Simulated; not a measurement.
# Minibands of ZrSe2/MgBr2 superlattices, part 3 of 5

Aim: gap, minibands and decay constants of ZrSe2/MgBr2 superlattices of several periods. The crystals are ZrSe2 1T layers and MgBr2 1T layers, on a common net of side 3.83 Å (+1.3 % and +0.0 % against typed lattice constants near PBE's). Layer spacings come from each crystal relaxed along the normal on that net, and the joins take the mean spacing. The stacks are then relaxed. The first steps treat the bulk crystals alone.

PBE+D3(BJ) DFT, plane waves, PAW files (the session's first sound run).

So far, gap on the k-mesh (eV): step 3 (band edges, strain 0.0132, crystal ZrSe2 1T layers) 0.135; step 5 (the bulk crystal and its band edges, strain 0, crystal MgBr2 1T layers) 4.33.

## 7. Band edges of the superlattice, atomic layers of each crystal 9×3

This step: PBE DFT, plane waves, PAW files.

The band edges of this cell are searched, off the mesh as well. The next step's energy window follows from its gap.

Contents of input.yaml:

```yaml
crystal:
  lattice:
    - [3.83, 0.0, 0.0]
    - [-1.915, 3.3168772965, 0.0]
    - [0.0, 0.0, 24.1963024319]
  atoms:
    - { symbol: Se, position: [0.3333333333, 0.6666666667, 0.0005287018] }
    - { symbol: Zr, position: [0.0, 0.0, 0.0647165516] }
    - { symbol: Se, position: [0.6666666667, 0.3333333333, 0.1289837136] }
    - { symbol: Se, position: [0.3333333333, 0.6666666667, 0.247056989] }
    - { symbol: Zr, position: [0.0, 0.0, 0.3113013976] }
    - { symbol: Se, position: [0.6666666667, 0.3333333333, 0.3755458062] }
    - { symbol: Se, position: [0.3333333333, 0.6666666667, 0.4936190815] }
    - { symbol: Zr, position: [0.0, 0.0, 0.5578862435] }
    - { symbol: Se, position: [0.6666666667, 0.3333333333, 0.6220740933] }
    - { symbol: Br, position: [0.3333333333, 0.6666666667, 0.7491448093] }
    - { symbol: Mg, position: [0.0, 0.0, 0.8113013976] }
    - { symbol: Br, position: [0.6666666667, 0.3333333333, 0.8734579858] }
kpoints:
  mp_grid: { grid: [8, 8, 2] }
  band_path: { path: [VBM, CBM], npoints: 24 }
scf:
  occupations: { method: fixed }
  max_iter: 120
hamiltonian:
  xc: pbe
output:
  eigenvalues: true
  write_potential: true
  write_density: true
  volumetric_format: npy
  elf: true
```

Run with:

```bash
$ dft run input.yaml --threads 4 --pin off --max-ram 8192MiB --backend cpu --events-out ev --progress --plain --runs-dir out
```

Numbers of over 12 decimals in the logs are rounded to 6 here.

Output:

```text
[...]
Crystal: 12 atoms, lattice volume = 307.381 Å³
Basis set: ecut = 420 eV, 5973 PW (Γ)
Bands: 94, of which v1, the nominal top of the filled ones, is band 78 counted from 1 (77 counted from 0)
Symmetry: 12 space group operations
[...]
k-points: 20 of 128
[...]
SCF iter   1: F=—  HF=-52872.665234 eV  |F-HF|=—  |Δ(HF+E_count)|=         —  Δρ=1.21e-3  dr2=3.90e-2  ethr=1.77e-3  ⟨swp⟩=4.7  Hψ=6418  notcnv=0  defer=230
[...]
SCF iter   8: F=-52872.657646 eV  HF=-52872.657646 eV  |F-HF|=1.01e-7  |Δ(HF+E_count)|=   2.11e-7  Δρ=4.42e-6  dr2=9.23e-8  ethr=6.41e-11  ⟨swp⟩=9.4  Hψ=8842  notcnv=0
SCF 1 converged in 8 iterations: F = -52872.657646 eV  dr2 = 9.23e-8
[...]
SCF converged after 8 iterations
Free energy (F): -52872.657646 eV
[...]
Internal energy: -52872.657646 eV  (E = F + TS)
E sigma→0 (E₀):  -52872.657646 eV
Fermi energy:    7.797035 eV
[...]
--- Band table (eV; the first three rows and the last of 20) ---
  k-point 0: bands = [... 74 lower, 7.6411, 7.7253, 7.7253, 7.7970, 8.8293, 8.8293, 8.8451, 8.8451, ... 12 higher]
  k-point 1: bands = [... 74 lower, 7.6414, 7.6896, 7.7252, 7.7252, 8.8293, 8.8293, 8.8451, 8.8451, ... 12 higher]
  k-point 2: bands = [... 74 lower, 7.2053, 7.2080, 7.3041, 7.7392, 8.8819, 8.9042, 8.9212, 9.3232, ... 12 higher]
  k-point 19: bands = [... 74 lower, 5.8096, 6.1098, 6.1154, 6.1391, 9.3187, 9.3721, 9.4166, 10.0710, ... 12 higher]
```

It took 54 s on 4 threads of Arm Neoverse V2, shared host; peak memory 1.3 GiB; 3.5 min of CPU time.

This step gave:

```
free energy         : -52872.6576 eV
gap on the k-mesh   : 0.4572 eV
gap on path         : 0.4510 eV, by band count; negative where bands overlap
edge places on path : 0, 0.9608 1/A along the path
```

Electronic bands along the path, in eV, zero at the Fermi level (highest filled level under fixed occupations); v1 is the highest filled band, c1 the lowest empty one:

```
  point     v4     v3     v2     v1    c1    c2    c3    c4
    VBM  -0.28  -0.22  -0.16   0.01  1.08  1.10  1.11  1.12
halfway  -1.00  -0.99  -0.73  -0.44  0.87  0.89  0.92  2.04
    CBM  -1.37  -1.19  -1.04  -0.97  0.46  0.53  0.57  2.46
```

Electrostatic potential energy in the ca plane at fractional y = 0.000, with atoms of Zr and Mg within 0.2 Å of it. With pseudopotentials it is smooth inside the atoms' cores, unlike the true potential.

Values in eV, 6 rows by 16 columns, each cell a mean:
```
-14  11  13  11  -6 -45  -9  11  13  12   4 -33  -1  12  13  12
  4  10  13  11   6  -5   5  11  13  11   8   3   7  11  13  11
  8   8  12   9   8   9   8   8  12  10   8  10   8   9  12   9
  8   9  12   9   8   7   8   9  12  10   8   9   8   9  12  10
  0  11  13  11   3 -17   2  11  13  12   7  -4   6  11  13  12
-18  11  13  11  -9 -49 -12  11  13  12   2 -43  -4  11  13  12
```
Columns run along c (16.0 Å, from fractional 0.34 to 1.00 of the cell; values clipped at the 3rd and 97th percentile), rows up along a (3.8 Å). Atoms in or near the plane, at fractional coordinates: Zr at (0.56, 0.00), Mg at (0.81, 0.00).

Valence density in the ca plane at fractional y = 0.000, with atoms of Zr and Mg within 0.2 Å of it. It is the smooth field of the valence electrons, not physical close to the nuclei.

Ten even steps from '0' (0.0 e/Å³) to '9' (3.9 e/Å³), each cell a mean:
```
00399940000000000017997100000000000499930000
00146410000000000003552000000000000146410000
00001000000000000000110000000000000001000000
00000000000000000000000000000000000000000000
00000000000000000000000000000000000000000000
00000000000000000000000000000000000000000000
00000000000000000000000000000000000000000000
00012210000000000001221000000000000122100000
00279730000000000015885100000000000379720000
00498951000000000028998200000000001598940000
```
Columns run along c (16.0 Å, from fractional 0.00 to 0.66 of the cell), rows up along a (3.8 Å). Atoms in or near the plane, at fractional coordinates: Zr at (0.06, 0.00), Zr at (0.31, 0.00), Zr at (0.56, 0.00).

ELF in the ca plane at fractional y = 0.000, with atoms of Zr and Mg within 0.2 Å of it. It is the smooth field of the valence electrons, not physical close to the nuclei.

Values, 6 rows by 16 columns, each cell a mean:
```
0.41 0.12 0.02 0.11 0.30 0.67 0.34 0.12 0.02 0.06 0.11 0.32 0.13 0.08 0.01 0.10
0.34 0.50 0.09 0.44 0.40 0.29 0.38 0.48 0.07 0.38 0.51 0.11 0.44 0.46 0.06 0.41
0.60 0.69 0.18 0.63 0.66 0.26 0.64 0.68 0.14 0.63 0.72 0.21 0.66 0.72 0.13 0.62
0.54 0.67 0.16 0.60 0.61 0.20 0.59 0.66 0.13 0.59 0.70 0.20 0.64 0.68 0.11 0.59
0.31 0.37 0.06 0.32 0.32 0.48 0.32 0.36 0.05 0.26 0.36 0.12 0.30 0.32 0.04 0.30
0.45 0.07 0.02 0.07 0.32 0.55 0.37 0.07 0.01 0.03 0.08 0.34 0.13 0.04 0.01 0.06
```
Columns run along c (16.0 Å, from fractional 0.34 to 1.00 of the cell), rows up along a (3.8 Å). Atoms in or near the plane, at fractional coordinates: Zr at (0.56, 0.00), Mg at (0.81, 0.00).

The searched edges give 0.451 eV, against 0.457 eV on the mesh.

## 8. Minibands and complex bands along the stacking, atomic layers of each crystal 9×3, gap between the searched band edges 0.450988 eV

This step: PBE DFT, plane waves, PAW files; complex bands by layer matching along the plane's normal.

The whole cell is now the period, so open channels are minibands and Im kz is the decay through the stack.

Edit input.yaml of step 7 so:

```diff
@@ -20,3 +20,2 @@
   mp_grid: { grid: [8, 8, 2] }
-  band_path: { path: [VBM, CBM], npoints: 24 }
 scf:
@@ -28,5 +27,6 @@
   eigenvalues: true
-  write_potential: true
-  write_density: true
-  volumetric_format: npy
-  elf: true
+  transmission:
+    leads: [[0, 0]]
+    kpoints: [[0.0, 0.0], [0.0, -0.5]]
+    e_range: [-1.5, 1.95]
+    de: 0.05
```

Output:

```text
[...]
Crystal: 12 atoms, lattice volume = 307.381 Å³
Basis set: ecut = 420 eV, 5973 PW (Γ)
Bands: 94, of which v1, the nominal top of the filled ones, is band 78 counted from 1 (77 counted from 0)
Symmetry: 12 space group operations
[...]
k-points: 20 of 128
[...]
SCF iter   1: F=—  HF=-52872.665234 eV  |F-HF|=—  |Δ(HF+E_count)|=         —  Δρ=1.21e-3  dr2=3.90e-2  ethr=1.77e-3  ⟨swp⟩=4.7  Hψ=6418  notcnv=0  defer=230
[...]
SCF iter   8: F=-52872.657646 eV  HF=-52872.657646 eV  |F-HF|=1.01e-7  |Δ(HF+E_count)|=   2.11e-7  Δρ=4.42e-6  dr2=9.23e-8  ethr=6.41e-11  ⟨swp⟩=9.4  Hψ=8842  notcnv=0
SCF 1 converged in 8 iterations: F = -52872.657646 eV  dr2 = 9.23e-8
[...]
transmission: 37 of 74 steps passed
transmission: 74 of 74 steps passed
SCF converged after 8 iterations
Free energy (F): -52872.657646 eV
[...]
Internal energy: -52872.657646 eV  (E = F + TS)
E sigma→0 (E₀):  -52872.657646 eV
Fermi energy:    7.797035 eV
[...]
--- Band table (eV; the first three rows and the last of 20) ---
  k-point 0: bands = [... 74 lower, 7.6411, 7.7253, 7.7253, 7.7970, 8.8293, 8.8293, 8.8451, 8.8451, ... 12 higher]
  k-point 1: bands = [... 74 lower, 7.6414, 7.6896, 7.7252, 7.7252, 8.8293, 8.8293, 8.8451, 8.8451, ... 12 higher]
  k-point 2: bands = [... 74 lower, 7.2053, 7.2080, 7.3041, 7.7392, 8.8819, 8.9042, 8.9212, 9.3232, ... 12 higher]
  k-point 19: bands = [... 74 lower, 5.8096, 6.1098, 6.1154, 6.1391, 9.3187, 9.3721, 9.4166, 10.0710, ... 12 higher]
--- Transmission ---
  basis      : 109 plane waves across, 37 finite elements along
  points     : 2, as listed
  energies   : 70 from -1.500000 to 1.950000 eV about the Fermi level, 0.050000 eV apart; the leads are filled to 0.228605 eV, and channels, transmission and decay are at 0.250000 eV
  crystal 0  : Br2Mg1Se6Zr3, at the sites [0, 0], period 24.1963 Å: whole cells are its period
    offset         : up to 0.0000 Å between an atom of the period and one for which it stands
    channels       : 0.000000e0 a spin
    conductance    : none, the energies end too early or step too widely for 300 K: set another output.transmission.e_range or a lower de, or, where they end at an eighth of basis.ecutwfc, a higher one
    slowest decay  : 0.1166 /Å at (0.0000, 0.0000)
```

The job ended after 28 s (4 threads; peak memory 1.1 GiB).

This step gave:

- decay constant at the filling level, zone centre: 0.1166 Å⁻¹
- decay constant at the filling level, slowest listed point: 0.1166 Å⁻¹

Lower lead, k parallel (0, 0); values up to 0.7448 1/Å, a degenerate pair printed once or twice; energies at which all values exceed this have no row. Table of Im kz of the slowest decaying states by energy, zero at the highest filled level on the SCF mesh:

```
energy (eV)  decay 1 (Å⁻¹)  decay 2 (Å⁻¹)  decay 3 (Å⁻¹)  decay 4 (Å⁻¹)
    -1.5000          0.516              -              -              -
    -1.2500          0.055          0.532              -              -
    -1.0000         0.0401          0.527              -              -
    -0.7500          0.502              -              -              -
    -0.5000         0.0637          0.446              -              -
    -0.2500         0.0647          0.231              -              -
     0.0000        0.00262          0.360              -              -
     0.2500          0.117          0.494              -              -
     0.5000          0.149          0.554              -              -
     0.7500          0.166          0.578          0.664              -
     1.0000          0.172          0.454          0.560              -
     1.2500          0.165          0.588          0.604              -
     1.5000          0.130          0.622          0.659              -
     1.7500         0.0599          0.620          0.699          0.738
```

Lower lead, k parallel (0, -0.5); values up to 0.7448 1/Å, a degenerate pair printed once or twice; energies at which all values exceed this have no row. The Im kz of the slowest decaying states by energy, zero at the highest filled level on the SCF mesh:

```
energy (eV)  decay 1 (Å⁻¹)  decay 2 (Å⁻¹)  decay 3 (Å⁻¹)  decay 4 (Å⁻¹)
      -1.50         0.0936          0.220          0.511              -
      -1.35          0.102          0.116          0.518          0.740
      -1.20         0.0806          0.146          0.523          0.731
      -1.10          0.148          0.152          0.525          0.724
      -0.95         0.0995          0.237          0.528          0.711
      -0.80          0.210          0.317          0.530          0.696
      -0.65          0.254          0.366          0.533          0.678
      -0.55          0.274          0.390          0.537          0.664
      -0.40          0.297          0.420          0.549          0.633
      -0.25          0.311          0.443          0.581              -
      -0.10          0.318          0.462          0.570              -
       0.00          0.317          0.473          0.553          0.572
       0.15          0.304          0.487          0.493          0.609
       0.30          0.267          0.459          0.498          0.617
       0.45          0.105          0.425          0.507          0.618
       0.55          0.109          0.390          0.512          0.617
       0.70          0.352          0.518          0.613              -
       0.85          0.384          0.400          0.523          0.607
       1.00          0.417          0.526          0.600              -
       1.10          0.429          0.527          0.594              -
       1.25          0.445          0.528          0.584              -
       1.40          0.457          0.528          0.573              -
       1.55          0.468          0.526          0.561              -
       1.65          0.475          0.525          0.553              -
       1.80          0.484          0.521          0.540              -
       1.95          0.492          0.515          0.527              -
```

At the listed wavevectors the last open channel is at -0.05 eV and the next at +1.80 eV on the grid, wider than the gap, since narrow bands can fall between grid energies. At +0.25 eV, the grid energy nearest the filling level (the middle of the gap on the SCF mesh), the slowest state at the listed wavevectors decays with κ = 0.117 Å⁻¹, its amplitude falling by e over 8.6 Å.

## 9. Relaxation, stack ZrSe2 3 / MgBr2 9, atomic layers of each crystal 3×9

This step: PBE+D3(BJ) DFT, plane waves, PAW files.

System of this step: ZrSe2 (3) / MgBr2 (9). The cell holds 12 atoms: 2 Se, 1 Zr, 6 Br and 3 Mg. Cell: a = 3.830 Å, b = 3.830 Å, c = 24.769 Å, α = 90.0°, β = 90.0°, γ = 120.0°. Regions: 0: ZrSe2, 3 atoms (2 Se and 1 Zr); 1: MgBr2, 9 atoms (6 Br and 3 Mg). The structure's axis is c.

The stack is relaxed at a fixed cell, since the spacings at the joins were only estimated. The total length stays as laid.

Contents of input.yaml:

```yaml
crystal:
  lattice:
    - [3.83, 0.0, 0.0]
    - [-1.915, 3.3168772965, 0.0]
    - [0.0, 0.0, 24.7686565421]
  atoms:
    - { symbol: Se, position: [0.3333333333, 0.6666666667, 0.0] }
    - { symbol: Zr, position: [0.0, 0.0, 0.0627733449] }
    - { symbol: Se, position: [0.6666666667, 0.3333333333, 0.1255466897] }
    - { symbol: Br, position: [0.3333333333, 0.6666666667, 0.2490267691] }
    - { symbol: Mg, position: [0.0, 0.0, 0.3098848449] }
    - { symbol: Br, position: [0.6666666667, 0.3333333333, 0.3707429206] }
    - { symbol: Br, position: [0.3333333333, 0.6666666667, 0.5019152691] }
    - { symbol: Mg, position: [0.0, 0.0, 0.5627733449] }
    - { symbol: Br, position: [0.6666666667, 0.3333333333, 0.6236314206] }
    - { symbol: Br, position: [0.3333333333, 0.6666666667, 0.7548037691] }
    - { symbol: Mg, position: [0.0, 0.0, 0.8156618448] }
    - { symbol: Br, position: [0.6666666667, 0.3333333333, 0.8765199206] }
kpoints:
  mp_grid: { grid: [8, 8, 2] }
scf:
  occupations: { method: fixed }
  max_iter: 120
hamiltonian:
  xc: pbe
  dispersion: d3bj
output:
  eigenvalues: false
  forces: true
relax:
  f_tol: 0.02
  max_steps: 40
```

Output:

```text
[...]
Crystal: 12 atoms, lattice volume = 314.652 Å³
Basis set: ecut = 420 eV, 6143 PW (Γ), exchange–correlation on 54×54×360 points (8 copies of the dense FFT grid, shifted against one another)
Bands: 70, of which v1, the nominal top of the filled ones, is band 58 counted from 1 (57 counted from 0)
Symmetry: 12 space group operations
[...]
k-points: 20 of 128
[...]
SCF iter   1: F=—  HF=-37613.419645 eV  |F-HF|=—  |Δ(HF+E_count)|=         —  Δρ=8.24e-4  dr2=2.12e-2  ethr=1.77e-3  ⟨swp⟩=4.9  Hψ=4860  notcnv=0  defer=196
[...]
SCF iter   6: F=-37613.415065 eV  HF=-37613.415067 eV  |F-HF|=2.46e-6  |Δ(HF+E_count)|=   4.62e-6  Δρ=2.90e-5  dr2=5.87e-6  ethr=8.62e-9  ⟨swp⟩=3.0  Hψ=5183  notcnv=0
SCF 1 converged in 6 iterations: F = -37613.415065 eV  dr2 = 5.87e-6
[...]
relax step   1: F+E_penalty+E_count = -37613.41506499 eV  Δ(F+E_penalty+E_count) = +0.000e0 eV  max|allowed force component| = 2.825e-2 eV/Å  Δτ_max = 0.0000 Å  (6 SCF iters, dr2 threshold 1.00e-5 eV, accepted)
[...]
SCF iter   7: F=-37613.414182 eV  HF=-37613.414182 eV  |F-HF|=5.39e-8  |Δ(HF+E_count)|=   1.77e-7  Δρ=2.74e-6  dr2=3.74e-8  ethr=8.62e-11  ⟨swp⟩=5.0  Hψ=5517  notcnv=0
SCF 2 converged in 7 iterations: F = -37613.414182 eV  dr2 = 3.74e-8
relax step   2: F+E_penalty+E_count = -37613.41418185 eV  Δ(F+E_penalty+E_count) = +8.831e-4 eV  max|allowed force component| = 5.847e-2 eV/Å  Δτ_max = 0.0574 Å  (7 SCF iters, rejected (line search))
SCF iter   1: F=—  HF=-37613.415708 eV  |F-HF|=—  |Δ(HF+E_count)|=         —  Δρ=1.84e-3  dr2=5.68e-3  ethr=4.84e-5  ⟨swp⟩=4.3  Hψ=2997  notcnv=0  defer=200
[...]
SCF iter   7: F=-37613.415468 eV  HF=-37613.415468 eV  |F-HF|=2.15e-8  |Δ(HF+E_count)|=   1.87e-8  Δρ=1.70e-6  dr2=2.71e-8  ethr=8.62e-11  ⟨swp⟩=5.0  Hψ=5300  notcnv=0
SCF 3 converged in 7 iterations: F = -37613.415468 eV  dr2 = 2.71e-8
relax step   3: F+E_penalty+E_count = -37613.41546811 eV  Δ(F+E_penalty+E_count) = -4.031e-4 eV  max|allowed force component| = 7.070e-4 eV/Å  Δτ_max = 0.0227 Å  (7 SCF iters, accepted)
SCF converged after 7 iterations
Free energy (F): -37613.415468 eV
[...]
Internal energy: -37613.415468 eV  (E = F + TS)
E sigma→0 (E₀):  -37613.415468 eV
Fermi energy:    5.390863 eV
[...]
--- Forces (eV/Å), atoms counted from 1 ---
  atom   1  Se    -0.00000000     0.00000000     0.00043518
  atom   2  Zr    -0.00000000     0.00000000     0.00000000
  atom   3  Se     0.00000000    -0.00000000    -0.00043518
  atom   4  Br     0.00000000    -0.00000000    -0.00057772
  atom   5  Mg    -0.00000000     0.00000000    -0.00052814
  atom   6  Br    -0.00000000     0.00000000     0.00070696
  atom   7  Br     0.00000000    -0.00000000    -0.00032293
  atom   8  Mg    -0.00000000     0.00000000     0.00000000
  atom   9  Br    -0.00000000     0.00000000     0.00032293
  atom  10  Br     0.00000000    -0.00000000    -0.00070696
  atom  11  Mg     0.00000000    -0.00000000     0.00052814
  atom  12  Br     0.00000000     0.00000000     0.00057772
  max |Σ_I F_I| component: 2.17e-19 eV/Å
--- Relaxed structure (3 steps of the walk, 2 accepted, 0 SCFs on fresh bases) ---
  F+E_penalty+E_count = -37613.41546811 eV   max|allowed force component| = 7.070e-4 eV/Å
  atoms:
    - { symbol: Se, position: [0.333333, 0.666667, 2.6824323001916988e-5] }
    - { symbol: Zr, position: [0, 0, 0.062773] }
    - { symbol: Se, position: [0.666667, 0.333333, 0.125520] }
    - { symbol: Br, position: [0.333333, 0.666667, 0.249944] }
    - { symbol: Mg, position: [0, 0, 0.310662] }
    - { symbol: Br, position: [0.666667, 0.333333, 0.371471] }
    - { symbol: Br, position: [0.333333, 0.666667, 0.501952] }
    - { symbol: Mg, position: [0, 0, 0.562773] }
    - { symbol: Br, position: [0.666667, 0.333333, 0.623594] }
    - { symbol: Br, position: [0.333333, 0.666667, 0.754076] }
    - { symbol: Mg, position: [0, 0, 0.814885] }
    - { symbol: Br, position: [0.666667, 0.333333, 0.875603] }
[...]
```

Run time: 14 s. Hardware: 4 threads; peak memory 0.99 GiB; 54 s of CPU time.

Step by step:

```
step  energy less that of the first step (eV)  largest force component (eV/Å)
   1                                   0.0000                          0.0283
   2                                   0.0009                          0.0585
   3                                  -0.0004                          0.0007
```

Relaxation step 2 was tried and not accepted.

The run keeps the 12 symmetry operations that it works with, so distortions that break them were not tested.

The atoms that moved most (Å):

```
atom     dx     dy      dz  length
 Br4  0.000  0.000   0.023   0.023
Br12  0.000  0.000  -0.023   0.023
 Mg5  0.000  0.000   0.019   0.019
Mg11  0.000  0.000  -0.019   0.019
 Br6  0.000  0.000   0.018   0.018
Br10  0.000  0.000  -0.018   0.018
```

This step gave:

* free energy: -37613.4155 eV
* Fermi energy: 5.391 eV

The largest force component on a free atom ends at 7.1e-4 eV/Å.

[end of part 3 of 5]

[Logs are printed without paths, hosts, clocks, repeated set-up lines and the standing remarks that a program may print on its own settings, such as how far it seeks lower states.]

[Hosts, paths, dates, database ids (printed as entryN), source tags and the programs' standing remarks are cut or masked in the printed files.]
